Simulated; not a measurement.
# What Sb on an As site does to random zinc-blende (Ga, In, Al)As solid solution

Aim: the local effect of Sb on an As site, with both cells relaxed alike.

Program: an electronic-structure code. Level of theory: Kohn-Sham DFT, PBE, PAW set soft_1, plane waves. Results are calculated unless marked as measured.

## (1) Starting point

The cell holds 64 atoms: 10 In, 32 As, 11 Ga and 11 Al. Its edges and angles: a = 11.554 Å, b = 11.554 Å, c = 11.554 Å, α = 90.0°, β = 90.0°, γ = 90.0°. Zinc-blende lattice (a = 5.777 A, set from the end members), 2 x 2 x 2 cells, metal sites filled at random with 11 Ga, 10 In, 11 Al; every coordinate displaced by a Gaussian of 0.07 A.

## (2) The script

The script builds the cell with ASE, from fixed seeds where it draws at random, so the run can be repeated from this text alone. Only Γ is sampled; the cell is 11.5 Å or more across in its periodic directions. A smearing of 0.05 eV is typed, for levels that come near the Fermi level; it changes nothing where a wide gap is open. The PAW files are read from a folder beside the script (unnamed code's set soft_1), and the density starts from superposed atoms. Relaxations have a force tolerance of 0.05 eV/Å and at most 89 steps, at fixed cell. The atoms of both cells are relaxed, so that the comparison isn't against displaced atoms; any strain of the cell stays.

Contents of local_change.py:

```python
import time
import warnings
from pathlib import Path
import numpy as np
from ase.build import bulk
from ase.geometry import find_mic
import dft as az

warnings.simplefilter("ignore", az.DeckWarning)
u = bulk('GaAs', 'zincblende', a=5.777, cubic=True)
atoms = u.repeat([2, 2, 2])
rng = np.random.default_rng(50053)
sites = rng.permutation([a.index for a in atoms if a.symbol == 'Ga'])
new = ['In'] * 10 + ['Al'] * 11
for k, e in zip(sites, new): atoms[k].symbol = e
atoms.rattle(0.07, seed=50053)
atoms.wrap()
print(atoms.get_chemical_formula(), "-", len(atoms), "atoms; cell", atoms.cell.cellpar().round(3))

def setup(atoms):
    return (
        az.Crystal.from_ase(atoms)
        .calculation()
        .functional("pbe")
        .pseudopotentials("paw", paw={"folder": "./paw"}, xc_functional="pbe")
        .basis(420)
        .kpoints(1, 1, 1)
        .occupations("gaussian", width=0.05)
    )

def relaxed(atoms):
    steps = []
    calc = setup(atoms).relax(force_tolerance=0.05, max_steps=89).forces()
    keep = lambda event: steps.append(event["data"]) if event["event"] == "relax_step" and event["data"].get("accepted", True) else None
    try:
        az.Session.from_yaml(calc.to_yaml()).plan(threads=4).execute(on_event=keep)
    except az.NonConvergedError as error:
        print("relaxation stopped at the step limit:", str(error).split(". ")[0])
    final = atoms.copy()
    final.set_cell(steps[-1].get("cell_ang", atoms.cell))
    final.positions = steps[-1]["positions_ang"]
    print(f"{len(steps)} steps, energy change {steps[-1]['lagrangian_ev'] - steps[0]['lagrangian_ev']:+.3f} eV, largest force component {steps[-1]['allowed_force_max_ev_ang']:.3f} eV/A", flush=True)
    return final

def gap_of(report):
    e = np.concatenate(report["eigenvalues_ev"]); f = np.concatenate(report["occupations"])
    f = f / f.max()  # a half-filled level counts on both sides, so the gap is then zero
    return e[f > 0.3].max(), e[f < 0.7].min()

site = 27
where = atoms.positions[site].copy()
changed = atoms.copy()
changed[site].symbol = "Sb"
valence = {'Sb': 15, 'As': 15, 'Al': 3, 'In': 13, 'Ga': 13}
results = {}
for name, cell in (("as built", atoms), ("Sb on site 27", changed)):
    start = time.time()
    final = relaxed(cell)
    final.set_constraint()
    out = setup(final).forces().band_table().populations(orbitals="intrinsic").run(threads=4)
    r = out.report
    rows = np.genfromtxt(Path(out.write_results(name.replace(" ", "_"))) / "populations.tsv", dtype=str, comments="#")
    q = np.array([valence[x] for x in final.symbols]) - np.bincount(rows[:, 0].astype(int), weights=rows[:, 4:].astype(float).sum(1))
    homo, lumo = gap_of(r)
    results[name] = r["free_energy_ev"]
    print(f"\n{name}: F = {r['free_energy_ev']:.4f} eV, gap {max(lumo - homo, 0):.3f} eV, moment {r['magnetization_mub']:.2f} muB, largest force {np.linalg.norm(r['forces_ev_ang'], axis=1).max():.3f} eV/A, {time.time() - start:.0f} s")
    centre = final.positions[site] if len(final) == len(atoms) else where
    where = centre
    d = np.linalg.norm(find_mic(final.positions - centre, final.cell)[0], axis=1)
    moved = np.linalg.norm(find_mic(final.positions - cell.positions, final.cell)[0], axis=1)
    print("  nearest the site: atom, distance (A), charge (e), move in the relaxation (A)")
    for a in np.argsort(d)[:9]:
        print(f"  {final.symbols[a]:2s}{a:4d} {d[a]:7.3f} {q[a]:+7.3f} {moved[a]:7.3f}")
    levels = np.sort(np.concatenate(r["eigenvalues_ev"])) - r["fermi_energy_ev"]
    middle = np.searchsorted(levels, 0)
    print("  levels about E_F (eV):", levels[max(middle - 6, 0) : middle + 6].round(2).tolist())
first, second = results.values()
print(f"\nF(changed) - F(as built) = {second - first:.3f} eV (no chemical potentials taken off)")
```

Command:

```
$ python local_change.py
```

The log of the run:

```text
Al11As32Ga11In10 - 64 atoms; cell [11.554 11.554 11.554 90.    90.    90.   ]
4 steps, energy change -8.559 eV, largest force component 0.021 eV/A

as built: F = -258918.0629 eV, gap 0.645 eV, moment 0.00 muB, largest force 0.024 eV/A, 81 s
  nearest the site: atom, distance (A), charge (e), move in the relaxation (A)
  As  27   0.000  -0.258   0.280
  Al  22   2.444  +0.389   0.110
  Ga  12   2.452  +0.086   0.149
  In  26   2.595  +0.259   0.233
  In   0   2.614  +0.277   0.129
  As  23   3.882  -0.311   0.227
  As  31   3.975  -0.148   0.076
  As  13   3.982  -0.202   0.095
  As  29   4.009  -0.228   0.085
  levels about E_F (eV): [-1.14, -1.09, -1.08, -0.37, -0.35, -0.32, 0.32, 0.7, 0.94, 0.95, 1.03, 1.07]
5 steps, energy change -8.982 eV, largest force component 0.009 eV/A

Sb on site 27: F = -260545.6021 eV, gap 0.617 eV, moment 0.00 muB, largest force 0.011 eV/A, 93 s
  nearest the site: atom, distance (A), charge (e), move in the relaxation (A)
  Sb  27   0.000  +0.036   0.266
  Ga  12   2.585  -0.001   0.201
  Al  22   2.588  +0.304   0.199
  In  26   2.720  +0.173   0.263
  In   0   2.735  +0.195   0.068
  As  23   3.922  -0.310   0.227
  As  31   4.020  -0.145   0.102
  As  13   4.032  -0.200   0.116
  As  29   4.052  -0.228   0.082
  levels about E_F (eV): [-1.11, -1.02, -0.95, -0.35, -0.32, -0.31, 0.31, 0.7, 0.91, 0.97, 1.02, 1.08]

F(changed) - F(as built) = -1627.539 eV (no chemical potentials taken off)
```

Wall time 2.9 min (4 threads of Arm Neoverse V2, shared host); peak memory 2.5 GiB; 11 min of CPU time.

## (3) Outcome

| Item | Value |
| --- | --- |
| distance to the 1 nearest Al | 2.444 → 2.588 Å on average |
| distance to the 1 nearest Ga | 2.452 → 2.585 Å on average |
| distance to the 2 nearest In | 2.604 → 2.728 Å on average |
| energy difference, no chemical potentials | -1627.5 eV |
| charge on the site (intrinsic atomic orbitals) | -0.26 e (As) → +0.04 e (Sb) |
| gap on the mesh | 0.645 → 0.617 eV |

With Sb in place of As the distance from the site to its first shell goes from 2.444 to 2.588 Å for the 1 Al, from 2.452 to 2.585 Å for the 1 Ga and from 2.604 to 2.728 Å for the 2 In (single distances end between 2.59 and 2.73 Å). The charges come from a minimal basis that differs from element to element, so they are compared loosely. The distance between filled and empty levels goes from 0.645 to 0.617 eV. The levels of the two cells aren't aligned or projected, so a change can't be laid to the new atom's own level or to a shifted band edge. Only the neutral cell was run, with its images one cell apart, and the energy difference becomes a formation energy only with chemical potentials. Unless the band edges fold onto the sampled k-points, the gap at this level is narrower than the printed one, by up to an eV in wide bands, and a small gap may close. Local and semilocal functionals put gaps too low. Spin–orbit coupling is left out, and it can shift gaps where Sb and As states form a band edge.

[Logs are printed without paths, hosts, clocks, repeated set-up lines and the standing remarks that a program may print on its own settings, such as how far it seeks lower states.]

[Hosts, paths, dates, database ids (printed as entryN), source tags and the programs' standing remarks are cut or masked in the printed files.]

[Scripts of this kind were picked in part by their result: those with far moves, changed bonds, near-zero gaps or large misses at database cells are mostly left out.]
